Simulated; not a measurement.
**InTe monolayer under uniaxial strain along a, the zigzag direction, with the width clamped**

Wanted: the shifts of the zone-centre modes of InTe monolayer with strain.

Calculated with an electronic-structure code; DFT PBE, scalar-relativistic, plane waves, PAW; PAW set soft_1.

## 1. Set-up

The cell holds 4 atoms: 2 In and 2 Te. Cell: a = 4.450 Å, b = 4.450 Å, c = 34.500 Å, α = 90.0°, β = 90.0°, γ = 120.0°. Vacuum lies along c. The height across the vacuum is the one that the program set for its solve, not the one typed.

## 2. Relaxation

The cell and atoms are relaxed, since residual forces and stress would shift the frequencies. The program lengthens the typed cell of 22.0 Å along the normal to 34.5 Å, as its cut-off of the electrostatics needs, and moves no atom.

Contents of input.yaml:

```yaml
crystal:
  lattice:
    - [4.45, 0.0, 0.0]
    - [-2.225, 3.85381, 0.0]
    - [0.0, 0.0, 22.0]
  atoms:
    - { symbol: In, position: [0.333333, 0.666667, 0.563636] }
    - { symbol: In, position: [0.333333, 0.666667, 0.436364] }
    - { symbol: Te, position: [0.666667, 0.333333, 0.621591] }
    - { symbol: Te, position: [0.666667, 0.333333, 0.378409] }
  periodic: [true, true, false]
kpoints:
  mp_grid: { grid: [9, 9, 1] }
hamiltonian:
  xc: pbe
  pseudopotentials: { kind: paw, paw: { folder: soft_1 } }
scf:
  occupations: { method: gaussian, width: 0.02 }
output:
  forces: true
  stress: true
  eigenvalues: true
relax:
  adjacent_minimum: "off"
  f_tol: 0.005
  max_steps: 80
  cell: { stress_2d_tol: 0.02 }
```

On the command line:

```
dft run input.yaml --threads 4 --pin off --max-ram 16384MiB --backend cpu --events-out ev --progress --plain --runs-dir out
```

Numbers of over 12 decimals in the logs are rounded to 6 here.

The log of the run:

```text
Warning: crystal.periodic: the lattice vector that does not repeat stood 0.000° off the slab's normal, 22.000 Å along it as the deck builds it. The run solves the slab on a vector along the normal, 34.500 Å long, with every atom where it was (on the deck's vector they left 16.65 Å outside them, and the widest stretch free of ions among them is 2.80 Å). A fractional position that the run reports is one of the run's ce [...]
Warning: the atoms were moved onto the symmetric positions of the space group found under crystal.symmetry.tolerance 1.0e-5 (fractional; no operation is sought that the atoms, as they stand in a round, miss by more than twice it, and no atom is moved by as much as it), and the run uses the moved positions. Before a round's move an operation carried an atom to 4.45e-6 Å from where it should land, the largest such dist [...]
crystal.periodic: the lattice vector that does not repeat stood 0.000° off the slab's normal, 22.000 Å along it as the deck builds it. The run solves the slab on a vector along the normal, 34.500 Å long, with every atom where it was (on the deck's vector they left 16.65 Å outside them, and the widest stretch free of ions among them is 2.80 Å). A fractional position that the run reports is one of the run's cell, which [...]
Engine: dft, x86_64-unknown-linux-gnu
Pseudopotentials: kind: paw
Pseudopotential: In, paw, valence charge 13, recommended cutoff 420 eV (normal), soft_1/In.paw
Pseudopotential: Te, paw, valence charge 16, recommended cutoff 420 eV (normal), soft_1/Te.paw
Functional definition: PBE
  parameter kappa = 0.804
  parameter beta = 0.066725
  exchange = pbe_x(kappa = kappa, mu = beta*pi^2/3)
  correlation = pbe_c(beta = beta)
Crystal: 4 atoms, lattice volume = 591.656 Å³
Basis set: ecut = 420 eV, 11605 PW (Γ), exchange–correlation on 60×60×480 points (8 copies of the dense FFT grid, shifted against one another)
Bands: 35, of which v1, the nominal top of the filled ones, is band 29 counted from 1 (28 counted from 0)
Symmetry: 12 space group operations
Space group: P-6m2 (ITA 187), of the structure as read, at distance tolerance 8.4e-5 Å
k-points: 12 of 81 (time reversal used)
Non-local potential: In, projectors of the file, l = 0: 2, l = 1: 2, l = 2: 2, l = 3: 1
Non-local potential: Te, projectors of the file, l = 0: 2, l = 1: 2, l = 2: 2, l = 3: 1
PAW form: soft (Blöchl's): semilocal exchange-correlation on the pseudo side does not see the compensation charge
PAW one-centre angular grid: In, 590 points (default); XC on 64 Gauss nodes
PAW one-centre angular grid: Te, 590 points (default); XC on 64 Gauss nodes
Initial density: superposition of atomic densities (neutral atoms: chi_scale 0, normalization atom)
Initial wavefunctions: pseudopotential atomic-orbital guess
Functional: x = pbe(κ = 0.804, μ = 0.219515), c = pbe(β = 0.066725)
iter 1 solved again at ethr=1.60e-3 eV; its pass at ethr=3.10e-3 eV (dr2=9.29e-1 eV) is discarded
SCF iter   1: F=—  HF=-25157.436024 eV  |F-HF|=—  |Δ(HF+E_count)|=         —  Δρ=1.02e-2  dr2=9.26e-1  ethr=1.60e-3  ⟨swp⟩=1.2  Hψ=3261  notcnv=0
preconditioner: auto → Resta (q_TF=auto, 1.853 Å⁻¹)  ε∞=1.5  [insulator: Δε(μ)=1.025 eV  Ē_g=12.849 eV  σ=0.020 eV  W_gap=1.00  n_scr=74 (ndim 8)  ℏωp=9.4 eV  f_vac=0.725  D(μ)=0.00/eV (n_scr^D=0)  ε∞_Penn≈1.5  vacuum switching on, ρ_ref=1.2e-2 e/Å³]
SCF iter   2: F=—  HF=-25157.273705 eV  |F-HF|=—  |Δ(HF+E_count)|=   1.62e-1  Δρ=5.49e-3  dr2=2.20e-1  ethr=1.60e-3  ⟨swp⟩=4.0  Hψ=843  notcnv=0
SCF iter   3: F=—  HF=-25157.273452 eV  |F-HF|=—  |Δ(HF+E_count)|=   2.53e-4  Δρ=2.75e-3  dr2=1.24e-1  ethr=3.80e-4  ⟨swp⟩=4.0  Hψ=938  notcnv=0  defer=15
SCF iter   4: F=—  HF=-25157.258038 eV  |F-HF|=—  |Δ(HF+E_count)|=   1.54e-2  Δρ=7.61e-4  dr2=4.94e-3  ethr=2.13e-4  ⟨swp⟩=3.1  Hψ=580  notcnv=0  defer=15
SCF iter   5: F=—  HF=-25157.259397 eV  |F-HF|=—  |Δ(HF+E_count)|=   1.36e-3  Δρ=3.09e-4  dr2=4.78e-4  ethr=8.51e-6  ⟨swp⟩=4.0  Hψ=1057  notcnv=0  defer=15
SCF iter   6: F=—  HF=-25157.259401 eV  |F-HF|=—  |Δ(HF+E_count)|=   4.11e-6  Δρ=1.19e-4  dr2=5.04e-5  ethr=8.25e-7  ⟨swp⟩=2.1  Hψ=633  notcnv=0  defer=15
SCF iter   7: F=—  HF=-25157.259542 eV  |F-HF|=—  |Δ(HF+E_count)|=   1.40e-4  Δρ=1.88e-5  dr2=3.76e-6  ethr=8.69e-8  ⟨swp⟩=3.5  Hψ=834  notcnv=0  defer=15
SCF iter   8: F=—  HF=-25157.259542 eV  |F-HF|=—  |Δ(HF+E_count)|=   8.42e-7  Δρ=7.71e-6  dr2=2.80e-7  ethr=6.48e-9  ⟨swp⟩=2.7  Hψ=751  notcnv=0  defer=15
SCF iter   9: F=-25157.259542 eV  HF=-25157.259543 eV  |F-HF|=4.50e-8  |Δ(HF+E_count)|=   1.41e-7  Δρ=2.90e-6  dr2=4.59e-8  ethr=1.72e-10  ⟨swp⟩=17.5  Hψ=2470  notcnv=0
SCF 1 converged in 9 iterations: F = -25157.259542 eV  dr2 = 4.59e-8
  greatest PAW one-centre occupation: 0.998 electrons in one spin orbital (limit 2), on the Te atom at site 3 (counted from 0), in its partial waves of l = 2
relax step   1: F+E_penalty+E_count = -25157.25954246 eV  Δ(F+E_penalty+E_count) = +0.000e0 eV  max|allowed force component| = 3.475e-1 eV/Å  Δτ_max = 0.0000 Å  P = +0.087 N/m  Ω = 591.656 Å³  fix = [c, alpha, beta]  reactions: c +0.000 N/m  (9 SCF iters, dr2 threshold 1.00e-7 eV, accepted)
Crystal: 4 atoms, lattice volume = 581.375 Å³
Basis set: ecut = 420 eV, 11449 PW (Γ), exchange–correlation on 60×60×480 points (8 copies of the dense FFT grid, shifted against one another)
Initial density: handed on by an earlier stage of this run
Initial wavefunctions: those handed on with the density
iter 1 solved again at ethr=1.14e-4 eV; its pass at ethr=3.10e-3 eV (dr2=6.59e-2 eV) is discarded
SCF iter   1: F=—  HF=-25157.273107 eV  |F-HF|=—  |Δ(HF+E_count)|=         —  Δρ=2.74e-3  dr2=6.08e-2  ethr=1.14e-4  ⟨swp⟩=3.0  Hψ=3003  notcnv=0
preconditioner: auto → Resta (q_TF=auto, 1.858 Å⁻¹)  ε∞=1.5  [insulator: Δε(μ)=1.362 eV  Ē_g=12.905 eV  σ=0.020 eV  W_gap=1.00  n_scr=74 (ndim 8)  ℏωp=9.5 eV  f_vac=0.719  D(μ)=0.00/eV (n_scr^D=0)  ε∞_Penn≈1.5  vacuum switching on, ρ_ref=1.2e-2 e/Å³]
SCF iter   2: F=—  HF=-25157.267089 eV  |F-HF|=—  |Δ(HF+E_count)|=   6.02e-3  Δρ=1.43e-3  dr2=2.86e-2  ethr=1.05e-4  ⟨swp⟩=4.1  Hψ=817  notcnv=0
SCF iter   3: F=—  HF=-25157.264142 eV  |F-HF|=—  |Δ(HF+E_count)|=   2.95e-3  Δρ=9.58e-4  dr2=8.86e-3  ethr=4.92e-5  ⟨swp⟩=4.8  Hψ=913  notcnv=0  defer=4
SCF iter   4: F=—  HF=-25157.263591 eV  |F-HF|=—  |Δ(HF+E_count)|=   5.51e-4  Δρ=4.47e-4  dr2=1.69e-3  ethr=1.53e-5  ⟨swp⟩=2.6  Hψ=538  notcnv=0  defer=6
SCF iter   5: F=—  HF=-25157.263548 eV  |F-HF|=—  |Δ(HF+E_count)|=   4.22e-5  Δρ=1.09e-4  dr2=5.98e-5  ethr=2.92e-6  ⟨swp⟩=2.7  Hψ=673  notcnv=0  defer=6
[...]
SCF iter   2: F=—  HF=-25157.297912 eV  |F-HF|=—  |Δ(HF+E_count)|=   1.52e-3  Δρ=6.56e-4  dr2=7.65e-3  ethr=2.28e-5  ⟨swp⟩=3.8  Hψ=833  notcnv=0
SCF iter   3: F=—  HF=-25157.296799 eV  |F-HF|=—  |Δ(HF+E_count)|=   1.11e-3  Δρ=4.45e-4  dr2=1.29e-3  ethr=1.32e-5  ⟨swp⟩=4.1  Hψ=813  notcnv=0
SCF iter   4: F=—  HF=-25157.296693 eV  |F-HF|=—  |Δ(HF+E_count)|=   1.06e-4  Δρ=1.59e-4  dr2=1.41e-4  ethr=2.23e-6  ⟨swp⟩=2.0  Hψ=488  notcnv=0
SCF iter   5: F=—  HF=-25157.296776 eV  |F-HF|=—  |Δ(HF+E_count)|=   8.25e-5  Δρ=3.38e-5  dr2=4.11e-6  ethr=2.43e-7  ⟨swp⟩=3.5  Hψ=810  notcnv=0
SCF iter   6: F=—  HF=-25157.296777 eV  |F-HF|=—  |Δ(HF+E_count)|=   1.97e-6  Δρ=8.43e-6  dr2=4.99e-7  ethr=7.08e-9  ⟨swp⟩=3.3  Hψ=990  notcnv=0
SCF iter   7: F=-25157.296777 eV  HF=-25157.296777 eV  |F-HF|=7.15e-9  |Δ(HF+E_count)|=   1.34e-7  Δρ=2.12e-6  dr2=2.20e-8  ethr=6.90e-10  ⟨swp⟩=10.0  Hψ=2174  notcnv=0
the search or the solves at the SCF's close seem to have found levels that the self-consistency loop had missed (the run counts 1). By its estimate they hold under 1e-12 electrons; where the run keeps them, the occupations were computed again with them
SCF 3 converged in 7 iterations: F = -25157.296777 eV  dr2 = 2.20e-8
relax step   3: F+E_penalty+E_count = -25157.29677737 eV  Δ(F+E_penalty+E_count) = -3.312e-2 eV  max|allowed force component| = 1.235e-2 eV/Å  Δτ_max = 0.0854 Å  P = -0.339 N/m  Ω = 581.504 Å³  energy of the carried Pulay correction = +3.457e-4 eV  fix = [c, alpha, beta]  reactions: c -0.000 N/m  (7 SCF iters, dr2 threshold 4.00e-7 eV, accepted)
[...]
relax step   4: F+E_penalty+E_count = -25157.29856929 eV  Δ(F+E_penalty+E_count) = -1.792e-3 eV  max|allowed force component| = 2.627e-3 eV/Å  Δτ_max = 0.0031 Å  P = -0.165 N/m  Ω = 577.904 Å³  energy of the carried Pulay correction = +4.707e-4 eV  fix = [c, alpha, beta]  reactions: c -0.000 N/m  (5 SCF iters, dr2 threshold 1.22e-7 eV, accepted)
[...]
relax step   5: F+E_penalty+E_count = -25157.29927688 eV  Δ(F+E_penalty+E_count) = -7.076e-4 eV  max|allowed force component| = 3.096e-3 eV/Å  Δτ_max = 0.0067 Å  P = -0.022 N/m  Ω = 574.561 Å³  energy of the carried Pulay correction = +5.880e-4 eV  fix = [c, alpha, beta]  reactions: c -0.000 N/m  (6 SCF iters, dr2 threshold 2.90e-8 eV, accepted)
[...]
relax step   6: F+E_penalty+E_count = -25157.29930787 eV  Δ(F+E_penalty+E_count) = -3.099e-5 eV  max|allowed force component| = 3.549e-4 eV/Å  Δτ_max = 0.0015 Å  P = +0.001 N/m  Ω = 574.037 Å³  energy of the carried Pulay correction = +6.064e-4 eV  fix = [c, alpha, beta]  reactions: c +0.000 N/m  (6 SCF iters, dr2 threshold 5.19e-10 eV, accepted)
Initial wavefunctions: pseudopotential atomic-orbital guess (no wavefunctions were taken with the density)
iter 1 solved again at ethr=4.72e-7 eV; its pass at ethr=3.10e-3 eV (dr2=2.74e-4 eV) is discarded
SCF iter   1: F=—  HF=-25157.298632 eV  |F-HF|=—  |Δ(HF+E_count)|=         —  Δρ=1.74e-5  dr2=4.29e-7  ethr=4.72e-7  ⟨swp⟩=5.8  Hψ=4633  notcnv=0
eigensolver tolerance schedule: the retry pair's looser diagonalisation over-reported the residual by 637.56 of it (diagonalisation noise at 0.11 of the residual, at the tolerance the schedule requests for it); recorded, not acted on — ethr = c·dr2/N_el stays at c = 1.0e-1
SCF iter   2: F=—  HF=-25157.298708 eV  |F-HF|=—  |Δ(HF+E_count)|=   7.57e-5  Δρ=7.84e-6  dr2=9.56e-8  ethr=7.39e-10  ⟨swp⟩=3.4  Hψ=965  notcnv=0
SCF iter   3: F=—  HF=-25157.298708 eV  |F-HF|=—  |Δ(HF+E_count)|=   1.06e-7  Δρ=2.67e-6  dr2=7.92e-8  ethr=1.65e-10  ⟨swp⟩=2.5  Hψ=797  notcnv=0
SCF iter   4: F=—  HF=-25157.298708 eV  |F-HF|=—  |Δ(HF+E_count)|=  2.91e-10  Δρ=1.10e-6  dr2=1.62e-8  ethr=1.37e-10  ⟨swp⟩=3.6  Hψ=791  notcnv=0
SCF iter   5: F=—  HF=-25157.298708 eV  |F-HF|=—  |Δ(HF+E_count)|=  7.20e-10  Δρ=3.51e-7  dr2=2.01e-10  ethr=2.79e-11  ⟨swp⟩=3.0  Hψ=669  notcnv=0
SCF iter   6: F=—  HF=-25157.298708 eV  |F-HF|=—  |Δ(HF+E_count)|=  2.80e-10  Δρ=8.77e-8  dr2=1.71e-11  ethr=1.00e-12  ⟨swp⟩=2.4  Hψ=822  notcnv=0
SCF iter   7: F=-25157.298708 eV  HF=-25157.298708 eV  |F-HF|=1.31e-10  |Δ(HF+E_count)|=  4.37e-11  Δρ=1.95e-8  dr2=1.05e-12  ethr=1.00e-12  ⟨swp⟩=11.7  Hψ=2678  notcnv=0
SCF 7 converged in 7 iterations: F = -25157.298708 eV  dr2 = 1.05e-12
relax step   7: F+E_penalty+E_count = -25157.29870783 eV  Δ(F+E_penalty+E_count) = +6.000e-4 eV  max|allowed force component| = 4.182e-4 eV/Å  Δτ_max = 0.0000 Å  P = -0.000 N/m  Ω = 574.037 Å³  fix = [c, alpha, beta]  reactions: c -0.000 N/m  stress off target by 3.32e-4 N/m on what of the cell is left free  SCF on the basis re-selected at this cell (its energy is not comparable with the rows above)  (7 SCF iters)
basis re-selected at this cell: Δ(F+E_penalty+E_count) = +6.000e-4 eV, ΔP = -0.001 N/m vs the last step (what re-selecting the basis moved, of the pressure what is left beyond the Pulay correction that the steps carried, after the strain that the cell walked since its last selection, with what the two solves' SCF thresholds leave and, on support functions, any second-order correction that the steps lacked; it is no m [...]
SCF converged after 7 iterations
Free energy (F): -25157.298708 eV
Harris-Foulkes:  -25157.298708 eV  (|F-HF|=1.31e-10)
Internal energy: -25157.298708 eV  (E = F + TS)
E sigma→0 (E₀):  -25157.298708 eV
Fermi energy:    -4.739065 eV
--- Per-component energies (eV) ---
  E_band       = -1385.712548
  E_kinetic    = 778.201327
  E_local      = -114968.072851  (includes V_loc(G=0)·N_el)
  E_nonlocal   = 786.160893
  E_hartree    = 56872.804375
  E_xc         = -528.692646
  E_vxc        = -379.619183  (∫ρ·V_xc dr)
  E_paw        = -17761.871200  (= ΣΔE_a)
  E_vpaw       = -1347.992012  (= ΣTr[D̂ρ^β])
  E_aug_tail   = 0.000497  (compensation charges beyond the density's cutoff)
  E_ewald      = 49664.170899
  E_smearing   = -0.000000  (= −TS)
  E_closure    = 0.000000  (closes the sum)
  Σ components = -25157.298708   (vs F -25157.298708, Δ=0.00e0)
--- Forces (eV/Å), atoms counted from 1 ---
  atom   1  In     0.00000000    -0.00000000    -0.00041821
  atom   2  In     0.00000000     0.00000000     0.00041821
  atom   3  Te    -0.00000000    -0.00000000     0.00015499
  atom   4  Te    -0.00000000    -0.00000000    -0.00015499
  max |Σ_I F_I| component: 8.10e-17 eV/Å
--- 2D stress c σ (N/m, compression-positive) ---
       -0.000332      -0.000000       0.000000
       -0.000000      -0.000332       0.000000
        0.000000       0.000000      -0.000000
  P = ½ c Tr σ = -0.0003 N/m
--- Band table (eV; the first three rows and the last of 12) ---
  k-point 0: bands = [... 25 lower, -5.8386, -5.7302, -5.7302, -5.4638, -4.0668, -3.1874, -1.6593 (-1.6593°), -1.6593 (-1.6593°), ... 2 higher]
  k-point 1: bands = [... 25 lower, -6.3540, -5.9959, -5.8678, -5.4119, -3.5228, -2.6939, -1.9483, -1.4936 (-1.4936°), ... 2 higher]
  k-point 2: bands = [... 25 lower, -6.9514, -6.3379, -6.1738, -5.5271, -3.2270, -2.9915, -1.4131 (-1.4131°), -1.2177 (-1.2177°), ... 2 higher]
  k-point 11: bands = [... 25 lower, -7.9676, -7.0191, -6.7052, -6.5277, -3.1301, -3.0745, -1.5580, -0.9453, ... 2 higher]
  ° read free of the cell's end (the report's vacuum.weakly_bound_levels)
--- Relaxed structure (6 steps of the walk, 6 accepted, 1 SCFs on fresh bases) ---
  F+E_penalty+E_count = -25157.29870783 eV   max|allowed force component| = 4.182e-4 eV/Å   (the final SCF, on the basis selected at the relaxed cell)
  cell:  # Å, volume = 574.0374 Å³
    - [4.383239, -3.705863332107058e-18, 0]
    - [-2.191620, 3.795997, 0]
    - [0, 0, 34.500008]
  atoms:
    - { symbol: In, position: [0.333333, 0.666667, 0.359746] }
    - { symbol: In, position: [0.333333, 0.666667, 0.277935] }
    - { symbol: Te, position: [0.666667, 0.333333, 0.399838] }
    - { symbol: Te, position: [0.666667, 0.333333, 0.237843] }
```

It took 34 s on 4 threads of Intel Xeon Platinum 8488C (Sapphire Rapids), shared host; peak memory 1.1 GiB; 2.1 min of CPU time.

Relaxation path:

| step | energy less that of the first step (eV) | largest force component (eV/Å) | volume (Å³) |
| --- | --- | --- | --- |
| 1 | 0.0000 | 0.3475 | 591.66 |
| 2 | -0.0041 | 0.4006 | 581.38 |
| 3 | -0.0372 | 0.0124 | 581.50 |
| 4 | -0.0390 | 0.0026 | 577.90 |
| 5 | -0.0397 | 0.0031 | 574.56 |
| 6 | -0.0398 | 0.0004 | 574.04 |
| 7* | -0.0392 | 0.0004 | 574.04 |

Relaxation steps marked * repeat the geometry before them on a plane-wave basis chosen anew for their cell, so energy and pressure can jump there.

Forces are held to the 12 operations that the run works with; a distortion that breaks them can't arise in this run.

| cell as run | before | after | change |
| --- | --- | --- | --- |
| a (Å) | 4.450 | 4.383 | -1.5 % |
| b (Å) | 4.450 | 4.383 | -1.5 % |

The atoms that moved most (Å, along periodic axes as changes of fractional coordinates times the final cell, across vacuum about the mean position):

| atom | dx | dy | dz | length |
| --- | --- | --- | --- | --- |
| Te4 | 0.000 | 0.000 | -0.119 | 0.119 |
| Te3 | 0.000 | 0.000 | 0.119 | 0.119 |
| In1 | 0.000 | 0.000 | 0.011 | 0.011 |
| In2 | 0.000 | 0.000 | -0.011 | 0.011 |

Final coordinates:

```xyz
4
Lattice="4.3832 0.0000 0.0000 -2.1916 3.7960 0.0000 0.0000 0.0000 34.5000" Properties=species:S:1:pos:R:3
In    0.0000    2.5307   12.4113
In    0.0000    2.5307    9.5887
Te    2.1916    1.2653   13.7944
Te    2.1916    1.2653    8.2056
```

Numbers from this step:

```
gap on the k-mesh : 1.345 eV
area per atom     : 4.16 Å²
```

The relaxation ends with a largest force component of 4.2e-4 eV/Å.

[end of part 1 of 3]

[Logs are printed without paths, hosts, clocks, repeated set-up lines and the standing remarks that a program may print on its own settings, such as how far it seeks lower states.]

[Hosts, paths, dates, database ids (printed as entryN), source tags and the programs' standing remarks are cut or masked in the printed files.]
